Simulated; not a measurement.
# Re-Os-Os-Re stack of (100) layers: electron–phonon coupling and resistivity, part 2 of 5

The plan: relax Re-Os-Os-Re stack of (100) layers, check its phonons, and, if the lattice is stable, compute its Eliashberg function and ρ(T).

DFT PBEsol, scalar-relativistic, plane waves, PAW; PAW set soft_1.

So far: The structure; Rough relaxation; Relaxation.

### Step 4. Relaxing tightly for phonons

Residual forces and stress shift phonon frequencies, so the cell is relaxed again, with tight thresholds and the mesh and smearing of this input.

input.yaml

```yaml
crystal:
  lattice:
    - [2.6643138658, 0.0, 0.0]
    - [0.0, 2.6643138658, 0.0]
    - [0.0, 0.0, 35.2952772987]
  atoms:
    - { symbol: Re, position: [0.0, 0.0, 0.1563436299] }
    - { symbol: Os, position: [0.5, 0.5, 0.2088361714] }
    - { symbol: Os, position: [0.0, 0.0, 0.2656647047] }
    - { symbol: Re, position: [0.5, 0.5, 0.3181572462] }
  periodic: [true, true, false]
kpoints:
  mp_grid: { grid: [12, 12, 1] }
hamiltonian:
  xc: pbesol
  pseudopotentials: { kind: paw, paw: { folder: soft_1 }, xc_functional: pbe }
scf:
  occupations: { method: methfessel_paxton, width: 0.2 }
output:
  forces: true
  stress: true
  eigenvalues: true
relax:
  adjacent_minimum: "off"
  f_tol: 0.001
  max_steps: 60
  cell: { stress_2d_tol: 0.002 }
```

The run is started by

```console
> dft run input.yaml --threads 4 --pin off --max-ram 12288MiB --backend cpu --events-out ev --progress --plain --runs-dir out
```

Numbers of over 12 decimals in the logs are rounded to 6 here.

The log of the run:

```text
[the first part of the log is left out]
  E_aug_tail   = 0.001020  (compensation charges beyond the density's cutoff)
  E_ewald      = 147947.885707
  E_core_change = 0.962649  (= ΣΔE_core)
  E_smearing   = 0.001892  (= −TS)
  E_closure    = 0.000000  (closes the sum)
  Σ components = -43977.299002   (vs F -43977.299002, Δ=0.00e0)
--- Forces (eV/Å), atoms counted from 1 ---
  atom   1  Re     0.00000000     0.00000000     0.00011396
  atom   2  Os     0.00000000     0.00000000     0.00011694
[...]
0.000000      -0.001510       0.000000
        0.000000       0.000000      -0.000000
  P = ½ c Tr σ = -0.0015 N/m
--- Band table (eV; the first three rows and the last of 28) ---
[...]
--- Relaxed structure (4 steps of the walk, 4 accepted, 1 SCFs on fresh bases) ---
[...]
cell:  # Å, volume = 250.6616 Å³
    - [2.664929, 0, 0]
    - [0, 2.664929, 0]
    - [0, 0, 35.2952772987]
  atoms:
    - { symbol: Re, position: [0, 0, 0.156387] }
    - { symbol: Os, position: [0.5, 0.5, 0.208818] }
    - { symbol: Os, position: [0, 0, 0.265682] }
    - { symbol: Re, position: [0.5, 0.5, 0.318114] }
```

Elapsed: 26 s, on 4 threads of Arm Neoverse V1, shared host; peak memory 0.71 GiB; 1.7 min of CPU time.

Little changed from the start: no atom moved by 0.005 Å and no cell edge by 0.1 %.

### Step 5. Phonons: q 2×2×1, k 6×6×1

Before any scattering is computed, the phonons show whether the structure is a minimum.

input.yaml, the sections that differ from step 4:

```yaml
crystal:
  lattice:
    - [2.6649285788, 0.0, 0.0]
    - [0.0, 2.6649285788, 0.0]
    - [0.0, 0.0, 35.2952772987]
  atoms:
    - { symbol: Re, position: [0.0, 0.0, 0.1563866118] }
    - { symbol: Os, position: [0.5, 0.5, 0.2088183787] }
    - { symbol: Os, position: [0.0, 0.0, 0.2656824974] }
    - { symbol: Re, position: [0.5, 0.5, 0.3181142643] }
  periodic: [true, true, false]
kpoints:
  mp_grid: { grid: [6, 6, 1] }
output:
  eigenvalues: true
phonons:
  method: dfpt
  qmesh: [2, 2, 1]
  temperatures: { t_max: 1000, t_step: 50 }
  qpath:
    path: [[0.0, 0.0, 0.0], [0.0, 0.5, 0.0], [0.5, 0.5, 0.0], [0.0, 0.0, 0.0]]
    npoints: 10
# hamiltonian, scf: as in step 4
# relax: removed
```

The log of the run:

```text
Warning: crystal.symmetry: narrowed to the stabiliser of the run's FFT grids — unitary ops 16 → 8. A phonons.method: dfpt run fills in the rows of the dynamical matrix that it does not solve by its symmetry operations, which is exact only for operations that map its FFT grids onto themselves: filled in by any other, the frequencies could depend on the order in which like atoms are typed, or, by more than the grids' own error, on where the crystal sits among the grids' points. Excluded: 8 operations. The run can therefore solve more perturbations, solve them on more k-points, or both, and cost more. [rest of the remark cut]
[...]
Crystal: 4 atoms, lattice volume = 250.662 Å³
Basis set: ecut = 420 eV, 4897 PW (Γ), exchange–correlation on 36×36×480 points (8 copies of the dense FFT grid, shifted against one another)
Bands: 38, of which v1, the nominal top of the filled ones, is band 31 counted from 1 (30 counted from 0)
Symmetry: 16 space group operations
k-points: 10 of 36 (irreducible under 8 space group operations)
[...]
SCF iter   1: F=—  HF=-43978.815801 eV  |F-HF|=—  |Δ(HF+E_count)|=         —  Δρ=3.29e-2  dr2=1.47e1  ethr=3.10e-3  ⟨swp⟩=16.1  Hψ=2953  notcnv=0
[...]
SCF iter  14: F=-43977.074886 eV  HF=-43977.074886 eV  |F-HF|=3.64e-11  |Δ(HF+E_count)|=  9.68e-10  S|Δr|=    0.00e0  Δρ=2.79e-8  dr2=1.55e-12  ethr=1.00e-12  ⟨swp⟩=19.6  Hψ=3269  notcnv=0
SCF 1 converged in 14 iterations: F = -43977.074886 eV  dr2 = 1.55e-12
[...]
phonons: the bands overlap, so this run is a metal and interpolates without the dipole-dipole term. If the crystal is really an insulator or semiconductor, its LO-TO splitting is missing
NSCF: frozen V_eff on 10 k-points
[...]
DFPT response loops at q = (0, 0, 0) (fractional): preconditioner auto → none (partly filled bands, converged f_vac=0.717); β = 0.50; Broyden in place of MSR1
[...]
SCF converged after 14 iterations
Stability not checked: this state was not tested for a lower state beside it, because cold or Methfessel-Paxton smearing, or corrected tetrahedra, fill the levels in a way that the test cannot read (fill_not_monotonic; see scf.lower_state_search)
Free energy (F): -43977.074886 eV
[...]
Internal energy: -43977.052852 eV  (E = F + TS)
E sigma→0 (E₀):  -43977.069378 eV
Entropy (-TS):   -0.022034 eV (-5.508 meV/atom)
Fermi energy:    -5.099404 eV
[...]
--- Band table (eV; the first three rows and the last of 10) ---
  k-point 0: bands = [... 27 lower, -6.3910, -5.9552, -5.9552, -5.5885, -5.0898, -4.4560, -3.7065, -3.3196, ... 3 higher]
  k-point 1: bands = [... 27 lower, -6.5164, -6.3917, -5.7883, -5.6314, -5.3000, -5.1585, -4.7934, -4.7779, ... 3 higher]
  k-point 2: bands = [... 27 lower, -7.2824, -6.8043, -6.7531, -6.2422, -5.7311, -4.2634, -3.8780, -3.8751, ... 3 higher]
  k-point 9: bands = [... 27 lower, -4.6896, -3.7119, -3.7119, -2.9411, -2.9411, -1.6566, -1.6566, -0.7837, ... 3 higher]
--- Phonons (Γ-DFPT): 8 representative perturbations + reference (Σ response iterations 41) ---
  ASR residual: 1.327e-4 → 0.000e0 eV/Å²; symmetrization residual: 1.628e-4 eV/Å²
  The last average, over the group as it would stand without the narrowing to the FFT grids, took up to 3.760e-5 eV/Å² of the zone centre's force constants
  ASR residual per site (eV/Å²): 9.25e-6 8.70e-5 1.33e-4 6.58e-5
  Γ frequencies (cm⁻¹): 0.00 0.00 0.00 57.26 57.26 88.52 106.05 106.05 121.03 121.03 141.87 192.35
--- Phonons (arbitrary-q DFPT): 3 irreducible q on the 2×2×1 mesh ---
  q = [0.0000, 0.0000, 0.0000] (star 1, of the zone-centre solve; hermiticity 2.44e-5, symmetrization 1.29e-12, taken by the last average 2.82e-6): -0.00 0.00 0.00 57.26 57.26 88.52 106.05 106.05 121.03 121.03 141.87 192.35
  q = [0.0000, -0.5000, 0.0000] (star 2, 12 solved perturbations on 16 of 36 k-point pairs; hermiticity 4.81e-6, symmetrization 1.83e-9, taken by the last average 1.74e-6): -113.74 -113.74 -33.29 -33.29 79.74 79.74 105.30 105.30 105.66 105.66 183.90 183.90
  q = [-0.5000, -0.5000, 0.0000] (star 1, 8 solved perturbations in 104 linear systems a pass and spin channel, the states on 16 of 36 k-point pairs; hermiticity 7.87e-6, symmetrization 1.07e-9, taken by the last average 3.41e-6): -135.83 -135.83 -82.93 -82.93 -62.82 -62.82 36.78 36.78 86.39 86.39 173.34 173.34
  sum rule: each row above includes the acoustic sum rule's correction from the zone centre's row sums; it moved no ω² by more than (0.44 cm⁻¹)²
  mesh force constants: q→R imaginary residual 1.76e-17; ASR residual 1.327e-4 → 0.000e0 eV/Å²; symmetrization residual 3.553e-15 eV/Å²
  interpolated dispersion: 31 rows × 12 modes
  density of states and harmonic sums: on the 24×24×1 q-mesh, interpolated from the force constants of a 2×2×1 supercell (no non-analytic term)
  largest difference from the sums on the solved wave vectors: F 1.72e-1 eV, S 2.22e-4 and C_V 5.21e-5 eV/K
  zero-point energy: 0.054215 eV/cell   skipped modes (ω ≤ 0): 336, of them read as no rigid motion or as one in doubt: 333 (3.670e0 modes/cell left out, lowest -135.83 cm⁻¹)   left out of the sums: 3.06e-1 of the cell's modes: C_V's classical limit lies that fraction below 3 k_B per atom; for a crystal, a wire or a layer, F and S can be off by more, and a phonons.interpolated_qmesh denser along its periods is the remedy for the sampling
```

The job ended after 2.6 min (4 threads; peak memory 1 GiB; 9.7 min of CPU time).

In the SCF lines HF is the Harris–Foulkes energy and dr2 the Hartree energy of the density residual, in eV; the loop may stop once dr2 is under the threshold and the program's other checks hold. Hψ counts applications of the Hamiltonian.

This step gave:

- share of imaginary modes in the plain interpolation between solved wavevectors: 0.3023
- highest frequency, solved or plainly interpolated: 192.3 cm⁻¹

Solved on the 2×2×1 mesh alone; all other wavevectors are interpolated. Phonon branches along the path, in cm⁻¹:

| point | branch 1 | branch 2 | branch 3 | branch 4 | branch 9 | branch 10 | branch 11 | branch 12 |
| --- | --- | --- | --- | --- | --- | --- | --- | --- |
| Γ | 0 | 0 | 0 | 57 | 121 | 121 | 142 | 192 |
| halfway | -64 | -59 | 34 | 40 | 125 | 143 | 150 | 162 |
| X | -114 | -114 | -33 | -33 | 106 | 106 | 184 | 184 |
| halfway | -123 | -123 | -68 | -68 | 99 | 99 | 172 | 172 |
| M | -136 | -136 | -83 | -83 | 86 | 86 | 173 | 173 |
| halfway | -99 | -87 | -50 | -44 | 123 | 130 | 157 | 158 |
| Γ | 0 | 0 | 0 | 57 | 121 | 121 | 142 | 192 |

Lowest modes at the softest wavevector of the mesh. The modes at q = (0.500, 0.500, 0.000) (shares of kinetic energy by element, %) (negative means imaginary):

| mode | frequency (cm⁻¹) | Re % | Os % |
| --- | --- | --- | --- |
| 1 | -135.8 | 83 | 17 |
| 2 | -135.8 | 83 | 17 |
| 3 | -82.9 | 87 | 13 |
| 4 | -82.9 | 87 | 13 |
| 5 | -62.8 | 17 | 83 |
| 6 | -62.8 | 17 | 83 |

Displacements in mode 2 (-135.8 cm⁻¹), the largest set to 1, in the home cell:
```
Re1  0.39  1.00  0.00
Os2  0.44  0.17  0.00
Os3 -0.17 -0.44  0.00
Re4 -1.00 -0.39  0.00
```

Displacements in mode 4 (-82.9 cm⁻¹), the largest set to 1, in the home cell:
```
Re1 -1.00 -0.18  0.00
Os2 -0.07 -0.38  0.00
Os3 -0.38 -0.07  0.00
Re4 -0.18 -1.00  0.00
```

Among the solved wavevectors the lowest mode, translations apart, is -136 cm⁻¹, imaginary.

### Step 6. Lattice stability: q 3×3×1, k 9×9×1

An imaginary mode on so few k-points may come from the sampling, so the phonons are repeated with another q and k mesh.

input.yaml: that of step 5 with these lines changed.

```diff
@@ -12,3 +12,3 @@
 kpoints:
-  mp_grid: { grid: [6, 6, 1] }
+  mp_grid: { grid: [9, 9, 1] }
 hamiltonian:
@@ -22,3 +22,3 @@
   method: dfpt
-  qmesh: [2, 2, 1]
+  qmesh: [3, 3, 1]
   temperatures: { t_max: 1000, t_step: 50 }
```

The log of the run:

```text
[...]
Crystal: 4 atoms, lattice volume = 250.662 Å³
Basis set: ecut = 420 eV, 4897 PW (Γ), exchange–correlation on 36×36×480 points (8 copies of the dense FFT grid, shifted against one another)
Bands: 38, of which v1, the nominal top of the filled ones, is band 31 counted from 1 (30 counted from 0)
Symmetry: 16 space group operations
k-points: 15 of 81 (irreducible under 8 space group operations)
[...]
SCF iter   1: F=—  HF=-43979.034708 eV  |F-HF|=—  |Δ(HF+E_count)|=         —  Δρ=3.25e-2  dr2=1.25e1  ethr=3.10e-3  ⟨swp⟩=16.2  Hψ=4438  notcnv=0
[...]
SCF iter  14: F=-43977.290197 eV  HF=-43977.290197 eV  |F-HF|=9.46e-11  |Δ(HF+E_count)|=  1.24e-10  S|Δr|=    0.00e0  Δρ=2.47e-8  dr2=4.58e-12  ethr=1.00e-12  ⟨swp⟩=18.9  Hψ=4710  notcnv=0
SCF 1 converged in 14 iterations: F = -43977.290197 eV  dr2 = 4.58e-12
[...]
WARN: eigensolver did not converge (k=0): 1 band(s) unlocked after 2 eigensolves, warm-restarted (20 sweeps on the last) at ethr=2.50e-12 eV (storage-precision floor; scheduled 1.00e-12 eV) (lowest unlocked band 37, counted from 0; max residual 6.55e-5 eV among the unlocked bands, 6.55e-5 eV over every band; other slots of this pass that fall short are told together in one closing line; warning suppressed until the next SCF loop or pass starts)
WARN: eigensolver did not converge in 3 slots of this pass, the one above among them; of largest residual over every band (k=1): 1 band(s) unlocked (lowest unlocked band 37, counted from 0; max residual 1.55e-3 eV among the unlocked bands, 1.55e-3 eV over every band); of lowest unlocked band (k=0): band 37
[...]
SCF converged after 14 iterations
[...]
Free energy (F): -43977.290197 eV
[...]
Internal energy: -43977.297297 eV  (E = F + TS)
E sigma→0 (E₀):  -43977.291972 eV
Entropy (-TS):   0.007100 eV (1.775 meV/atom)
Fermi energy:    -5.091157 eV
Step filling:    the computed levels leave a gap of 0.0487 eV = 0.2 smearing widths at the electron count; against every level under it full and every level over it empty, smearing changes F+E_penalty+E_count by +6.232 meV and its σ→0 estimate by +4.457 meV
[...]
--- Band table (eV; the first three rows and the last of 15) ---
  k-point 0: bands = [... 27 lower, -6.3560, -5.8953, -5.8953, -5.5449, -5.0439, -4.3827, -3.6304, -3.2693, ... 3 higher]
  k-point 1: bands = [... 27 lower, -6.0920, -6.0608, -5.8822, -5.4945, -5.3109, -4.5749, -4.5433, -4.5224, ... 3 higher]
  k-point 2: bands = [... 27 lower, -6.9155, -6.6260, -6.2437, -5.5883, -5.3520, -4.9808, -4.9751, -4.2540, ... 3 higher]
  k-point 14: bands = [... 27 lower, -4.6135, -3.8493, -3.7341, -3.0382, -2.9488, -2.6388, -2.0819, -1.4474, ... 3 higher]
[...]
ASR residual: 4.836e-5 → 0.000e0 eV/Å²; symmetrization residual: 1.580e-4 eV/Å²
[...]
ASR residual per site (eV/Å²): 4.84e-5 2.24e-5 7.30e-6 3.11e-5
[...]
--- Phonons (arbitrary-q DFPT): 3 irreducible q on the 3×3×1 mesh ---
[...]
interpolated dispersion: 31 rows × 12 modes
[...]
zero-point energy: 0.096655 eV/cell   skipped modes (ω ≤ 0): 3   left out of the sums: 4.34e-4 of the cell's modes: C_V's classical limit lies that fraction below 3 k_B per atom; for a crystal, a wire or a layer, F and S can be off by more, and a phonons.interpolated_qmesh denser along its periods is the remedy for the sampling
```

Run time: 6.1 min. Hardware: 4 threads; peak memory 1.9 GiB; 24 min of CPU time.

This step gave:

| Property | Result |
| --- | --- |
| zero point energy | 0.09666 eV/cell |
| share of imaginary modes in the plain interpolation between solved wavevectors | 0 |
| highest frequency, solved or plainly interpolated | 212.7 cm⁻¹ |

Solved on the 3×3×1 mesh alone; all other wavevectors are interpolated. Phonon branches along the path, in cm⁻¹:

| point | branch 1 | branch 2 | branch 3 | branch 4 | branch 9 | branch 10 | branch 11 | branch 12 |
| --- | --- | --- | --- | --- | --- | --- | --- | --- |
| Γ | 0 | 0 | 0 | 67 | 136 | 136 | 166 | 191 |
| halfway | 58 | 62 | 77 | 83 | 157 | 167 | 180 | 182 |
| X | 67 | 67 | 100 | 100 | 177 | 177 | 212 | 212 |
| halfway | 95 | 95 | 105 | 105 | 169 | 169 | 200 | 200 |
| M | 70 | 70 | 131 | 131 | 175 | 175 | 197 | 197 |
| halfway | 83 | 94 | 103 | 108 | 157 | 161 | 189 | 190 |
| Γ | 0 | 0 | 0 | 67 | 136 | 136 | 166 | 191 |

Lowest modes at the softest wavevector of the mesh. Modes at q = (-0.333, 0.000, 0.000), with each element's share of the kinetic energy:

| mode | frequency (cm⁻¹) | Re % | Os % |
| --- | --- | --- | --- |
| 1 | 61.5 | 81 | 19 |
| 2 | 67.6 | 86 | 14 |
| 3 | 92.9 | 42 | 58 |
| 4 | 100.4 | 82 | 18 |
| 5 | 108.6 | 56 | 44 |
| 6 | 116.8 | 14 | 86 |

Displacements in mode 1 (61.5 cm⁻¹), the largest set to 1, in the home cell (x, y, z of the real part, then of the imaginary part):
```
Re1  0.00  0.87  0.00  0.00  0.50  0.00
Os2  0.00  0.41  0.00  0.00 -0.24  0.00
Os3  0.00 -0.41  0.00  0.00 -0.24  0.00
Re4  0.00 -0.87  0.00  0.00  0.50  0.00
```

Displacements in mode 6 (116.8 cm⁻¹), the largest set to 1, in the home cell (x, y, z of the real part, then of the imaginary part):
```
Re1  0.00 -0.35  0.00  0.00 -0.20  0.00
Os2  0.00  0.87  0.00  0.00 -0.50  0.00
Os3  0.00  0.87  0.00  0.00  0.50  0.00
Re4  0.00 -0.35  0.00  0.00  0.20  0.00
```

Among the solved wavevectors the lowest mode, translations apart, is 61.5 cm⁻¹, so these are real on this k mesh. This mesh lacks the wavevector at which the coarser one was unstable.

(Part 2 of 5 ends here.)

[Logs are printed without paths, hosts, clocks, repeated set-up lines and the standing remarks that a program may print on its own settings, such as how far it seeks lower states.]

[Hosts, paths, dates, database ids (printed as entryN), source tags and the programs' standing remarks are cut or masked in the printed files.]
